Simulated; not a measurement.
# What other settings do to the phonons of AgF (model cell, started as CsCl type), part 2 of 2

Aim: a phonon run on AgF (model cell, started as CsCl type) at the usual settings, then tests of other inputs against it.

DFT LDA, scalar-relativistic, plane waves, PAW.

So far, highest frequency on the path or at a solved wavevector (cm⁻¹): step 3 (response at finite wavevector) 286.

The structure was built from a prototype and need not be the compound's stable phase.

## Step 5: Test: shifted k mesh

The change under test: shifted k mesh. A shifted mesh samples other points and can lower the symmetry. Against the base run the input also has a 2×2×2 q mesh.

Contents of input.yaml:

```yaml
crystal:
  lattice:
    - [2.9018678117, 0.0, 0.0]
    - [0.0, 2.9018678117, 0.0]
    - [0.0, 0.0, 2.9018678117]
  atoms:
    - { symbol: Ag, position: [0.0, 0.0, 0.0] }
    - { symbol: F, position: [0.5, 0.5, 0.5] }
kpoints:
  mp_grid: { grid: [12, 12, 12], shift: [0.5, 0.5, 0.5] }
hamiltonian:
  xc: lda
scf:
  occupations: { method: methfessel_paxton, width: 0.15 }
output:
  eigenvalues: true
phonons:
  method: dfpt
  qmesh: [2, 2, 2]
  temperatures: { t_max: 1000, t_step: 50 }
  qpath:
    path:
      - [[0.0, 0.0, 0.0], [0.0, 0.5, 0.0], [0.5, 0.5, 0.0], [0.0, 0.0, 0.0], [0.5, 0.5, 0.5], [0.0, 0.5, 0.0]]
      - [[0.5, 0.5, 0.5], [0.5, 0.5, 0.0]]
    npoints: 10
```

The run is started by

```console
> dft run input.yaml --threads 4 --pin off --max-ram 7168MiB --backend cpu --events-out ev --progress --plain --runs-dir out
```

Numbers of over 12 decimals in the logs are rounded to 6 here.

What it wrote:

```text
[...]
Crystal: 2 atoms, lattice volume = 24.436 Å³
Basis set: ecut = 420 eV, 461 PW (Γ), exchange–correlation on 40×40×40 points (8 copies of the dense FFT grid, shifted against one another)
Bands: 17, of which v1, the nominal top of the filled ones, is band 13 counted from 1 (12 counted from 0)
Symmetry: 48 space group operations
k-points: 56 of 1728
[...]
SCF iter   1: F=—  HF=-8250.805203 eV  |F-HF|=—  |Δ(HF+E_count)|=         —  Δρ=2.55e-2  dr2=1.13e-1  ethr=1.77e-3  ⟨swp⟩=4.7  Hψ=3913  notcnv=0
[...]
SCF iter   7: F=-8250.773019 eV  HF=-8250.773019 eV  |F-HF|=5.46e-12  |Δ(HF+E_count)|=  2.91e-11  S|Δr|=    0.00e0  Δρ=1.49e-7  dr2=4.60e-12  ethr=1.00e-12  ⟨swp⟩=3.9  Hψ=4426  notcnv=0
SCF 1 converged in 7 iterations: F = -8250.773019 eV  dr2 = 4.60e-12
[...]
k-points: 84 of 1728
[...]
SCF iter   6: F=-8250.772846 eV  HF=-8250.772846 eV  |F-HF|=1.82e-12  |Δ(HF+E_count)|=  1.82e-12  S|Δr|=    0.00e0  Δρ=1.52e-8  dr2=1.62e-14  ethr=1.00e-12  ⟨swp⟩=2.0  Hψ=2861  notcnv=0
SCF 2 converged in 6 iterations: F = -8250.772846 eV  dr2 = 1.62e-14
[...]
SCF converged after 7 iterations
[...]
Free energy (F): -8250.773019 eV
[...]
Internal energy: -8250.776910 eV  (E = F + TS)
E sigma→0 (E₀):  -8250.773992 eV
Entropy (-TS):   0.003890 eV (1.945 meV/atom)
Fermi energy:    11.867777 eV
[...]
--- Band table (eV; the first three rows and the last of 56) ---
  k-point 0: bands = [... 9 lower, 8.9800, 11.0074, 11.0213, 11.0213, 11.3864, 28.0483, 28.0483, 29.0194]
  k-point 1: bands = [... 9 lower, 9.2974, 10.9662, 11.0902, 11.1188, 12.0382, 26.3432, 28.0437, 28.9802]
  k-point 2: bands = [... 9 lower, 9.7271, 10.9820, 11.2085, 11.2704, 12.9307, 24.3652, 28.0050, 29.0434]
  k-point 55: bands = [... 9 lower, 11.6037, 11.7477, 11.8626, 11.8626, 19.7182, 20.2436, 20.2436, 25.6897]
[...]
ASR residual: 6.694e-5 → 0.000e0 eV/Å²; symmetrization residual: 2.239e-6 eV/Å²
  ASR residual per site (eV/Å²): 6.69e-5 3.01e-5
  Γ frequencies (cm⁻¹): 0.00 0.00 0.00 169.41 169.41 169.41
--- Phonons (arbitrary-q DFPT): 4 irreducible q on the 2×2×2 mesh ---
[...]
interpolated dispersion: 62 rows × 6 modes
[...]
```

Run time: 52 s. Hardware: 4 threads of Arm Neoverse N1, shared host; peak memory 0.54 GiB.

Numbers from this step:

| Item | Value |
| --- | --- |
| sum-rule residual before enforcement | 6.69e-5 eV/Å² |
| lowest frequency on the path | -3.711 cm⁻¹ |
| highest frequency on the path or at a solved wavevector | 288.9 cm⁻¹ |
| mean frequency | 129.7 cm⁻¹ |
| highest optical mode at the zone centre (no LO-TO term) | 169.4 cm⁻¹ |
| lowest optical zone-centre mode | 169.4 cm⁻¹ |
| lowest mode on the q mesh (acoustic modes at Γ apart) | 28.62 cm⁻¹ |

Frequencies (cm⁻¹) solved at each irreducible wavevector; negative means imaginary. Frequencies by wavevector, by row:

| q in reciprocal lattice units | star | mode 1 | mode 2 | mode 3 | mode 4 | mode 5 | mode 6 |
| --- | --- | --- | --- | --- | --- | --- | --- |
| 0 0 0 | 1 | 0 | 0 | 0 | 169.4 | 169.4 | 169.4 |
| 0 0 -0.5 | 3 | 51.5 | 51.5 | 88.4 | 88.4 | 150.3 | 288.9 |
| 0 -0.5 -0.5 | 3 | 28.6 | 82.8 | 82.8 | 126.7 | 255.4 | 255.4 |
| -0.5 -0.5 -0.5 | 1 | 108.7 | 108.7 | 108.7 | 137.2 | 137.2 | 137.2 |

Patterns of degenerate modes are one choice out of their space. Modes at Γ, with each element's share of the kinetic energy:

| mode | frequency (cm⁻¹) | symmetry | Ag % | F % |
| --- | --- | --- | --- | --- |
| 1 | 0.0 | acoustic | 85 | 15 |
| 2 | 0.0 | acoustic | 85 | 15 |
| 3 | 0.0 | acoustic | 85 | 15 |
| 4 | 169.4 | T1u | 15 | 85 |
| 5 | 169.4 | T1u | 15 | 85 |
| 6 | 169.4 | T1u | 15 | 85 |

With shifted k mesh the modes at Γ move by up to 0.2 cm⁻¹.

## Step 6: Test: response accuracy low

The change under test: response accuracy low. The key sets when the response loops end. Against the base run the input also has a 2×2×2 q mesh.

Edit input.yaml of step 5 so:

```diff
@@ -9,3 +9,3 @@
 kpoints:
-  mp_grid: { grid: [12, 12, 12], shift: [0.5, 0.5, 0.5] }
+  mp_grid: { grid: [12, 12, 12] }
 hamiltonian:
@@ -25 +25,2 @@
     npoints: 10
+  response_accuracy: low
```

What it wrote:

```text
[...]
Crystal: 2 atoms, lattice volume = 24.436 Å³
Basis set: ecut = 420 eV, 461 PW (Γ), exchange–correlation on 40×40×40 points (8 copies of the dense FFT grid, shifted against one another)
Bands: 17, of which v1, the nominal top of the filled ones, is band 13 counted from 1 (12 counted from 0)
Symmetry: 48 space group operations
k-points: 84 of 1728
[...]
SCF iter   1: F=—  HF=-8250.806248 eV  |F-HF|=—  |Δ(HF+E_count)|=         —  Δρ=2.57e-2  dr2=1.16e-1  ethr=1.77e-3  ⟨swp⟩=4.6  Hψ=5882  notcnv=0
[...]
SCF iter   7: F=-8250.772846 eV  HF=-8250.772846 eV  |F-HF|=1.82e-12  |Δ(HF+E_count)|=  7.60e-10  S|Δr|=    0.00e0  Δρ=2.05e-7  dr2=5.89e-12  ethr=1.00e-12  ⟨swp⟩=4.1  Hψ=7013  notcnv=0
SCF 1 converged in 7 iterations: F = -8250.772846 eV  dr2 = 5.89e-12
[...]
SCF iter   2: F=-8250.772846 eV  HF=-8250.772846 eV  |F-HF|=1.82e-12  |Δ(HF+E_count)|=  2.42e-10  S|Δr|=    0.00e0  Δρ=1.03e-7  dr2=1.64e-12  ethr=1.00e-12  ⟨swp⟩=4.8  Hψ=5214  notcnv=0
SCF 2 converged in 2 iterations: F = -8250.772846 eV  dr2 = 1.64e-12
[...]
SCF converged after 7 iterations
[...]
Free energy (F): -8250.772846 eV
[...]
Internal energy: -8250.776139 eV  (E = F + TS)
E sigma→0 (E₀):  -8250.773669 eV
Entropy (-TS):   0.003293 eV (1.647 meV/atom)
Fermi energy:    11.846585 eV
[...]
--- Band table (eV; the first three rows and the last of 84) ---
  k-point 0: bands = [... 9 lower, 8.8108, 11.0023, 11.0119, 11.0119, 11.0119, 28.9285, 28.9285, 29.2408]
  k-point 1: bands = [... 9 lower, 9.0290, 11.0175, 11.0620, 11.0620, 11.4011, 27.2867, 28.8471, 29.2616]
  k-point 2: bands = [... 9 lower, 9.4229, 11.0329, 11.1887, 11.1887, 12.2494, 25.3447, 28.6189, 29.2929]
  k-point 83: bands = [... 9 lower, 11.6778, 11.8819, 11.8819, 11.8819, 20.0738, 20.0738, 20.0738, 25.1894]
[...]
ASR residual: 1.999e-4 → 0.000e0 eV/Å²; symmetrization residual: 1.343e-5 eV/Å²
  ASR residual per site (eV/Å²): 2.00e-4 1.35e-4
  Γ frequencies (cm⁻¹): 0.00 0.00 0.00 169.16 169.16 169.16
--- Phonons (arbitrary-q DFPT): 4 irreducible q on the 2×2×2 mesh ---
[...]
interpolated dispersion: 62 rows × 6 modes
[...]
```

Wall time 99 s (4 threads); peak memory 0.68 GiB; 2.8 min of CPU time.

Numbers from this step:

* sum-rule residual before enforcement: 2.00e-4 eV/Å²
* lowest frequency on the path: -2.174 cm⁻¹
* highest frequency on the path or at a solved wavevector: 285.6 cm⁻¹
* mean frequency: 129.9 cm⁻¹
* highest optical mode at the zone centre (no LO-TO term): 169.2 cm⁻¹
* lowest optical zone-centre mode: 169.2 cm⁻¹
* lowest mode on the q mesh (acoustic modes at Γ apart): 27.54 cm⁻¹

Frequencies (cm⁻¹) solved at each irreducible wavevector; negative means imaginary. Frequencies by wavevector, by row:

| q in reciprocal lattice units | star | mode 1 | mode 2 | mode 3 | mode 4 | mode 5 | mode 6 |
| --- | --- | --- | --- | --- | --- | --- | --- |
| 0 0 0 | 1 | 0 | 0 | 0 | 169.2 | 169.2 | 169.2 |
| 0 0 -0.5 | 3 | 51.2 | 51.2 | 92.6 | 92.6 | 150.6 | 285.6 |
| 0 -0.5 -0.5 | 3 | 27.5 | 83.8 | 83.8 | 127 | 255 | 255 |
| -0.5 -0.5 -0.5 | 1 | 108.8 | 108.8 | 108.8 | 138.9 | 138.9 | 138.9 |

Patterns of degenerate modes are one choice out of their space. The modes at Γ (shares of kinetic energy by element, %):

| mode | frequency (cm⁻¹) | symmetry | Ag % | F % |
| --- | --- | --- | --- | --- |
| 1 | 0.0 | acoustic | 85 | 15 |
| 2 | 0.0 | acoustic | 85 | 15 |
| 3 | 0.0 | acoustic | 85 | 15 |
| 4 | 169.2 | T1u | 15 | 85 |
| 5 | 169.2 | T1u | 15 | 85 |
| 6 | 169.2 | T1u | 15 | 85 |

With response accuracy low the modes at Γ move by less than 0.1 cm⁻¹.

## Step 7: What came out

```json
{
 "highest optical mode at the zone centre (no LO-TO term), base": "169 cm⁻¹",
 "lowest optical zone-centre mode, base": "169 cm⁻¹",
 "highest optical mode at the zone centre (no LO-TO term), shifted k mesh": "169 cm⁻¹",
 "lowest optical zone-centre mode, shifted k mesh": "169 cm⁻¹",
 "highest optical mode at the zone centre (no LO-TO term), response accuracy low": "169 cm⁻¹",
 "lowest optical zone-centre mode, response accuracy low": "169 cm⁻¹"
}
```

What this shows: Of the tests that ran, the largest move (221.9 cm⁻¹) comes with a larger cell. With a larger cell the modes at Γ move by up to 221.9 cm⁻¹, and the result is not to be trusted. With shifted k mesh the modes at Γ move by up to 0.2 cm⁻¹. With response accuracy low the modes at Γ move by less than 0.1 cm⁻¹. The base run itself has imaginary modes: it ran to its end, but the structure is not a minimum. With no gap, or one that is small against the smearing, the frequencies hang on the k mesh and the smearing, most of all near Kohn anomalies. A semilocal functional can close a gap that the real compound would have, so the metallic treatment may be an artefact of the level. The starting cell was built on a prototype and not taken from a measurement, so the phase need not exist. These are harmonic frequencies at zero temperature: anharmonic shifts, linewidths and thermal expansion are left out.

[Logs are printed without paths, hosts, clocks, repeated set-up lines and the standing remarks that a program may print on its own settings, such as how far it seeks lower states.]

[Hosts, paths, dates, database ids (printed as entryN), source tags and the programs' standing remarks are cut or masked in the printed files.]
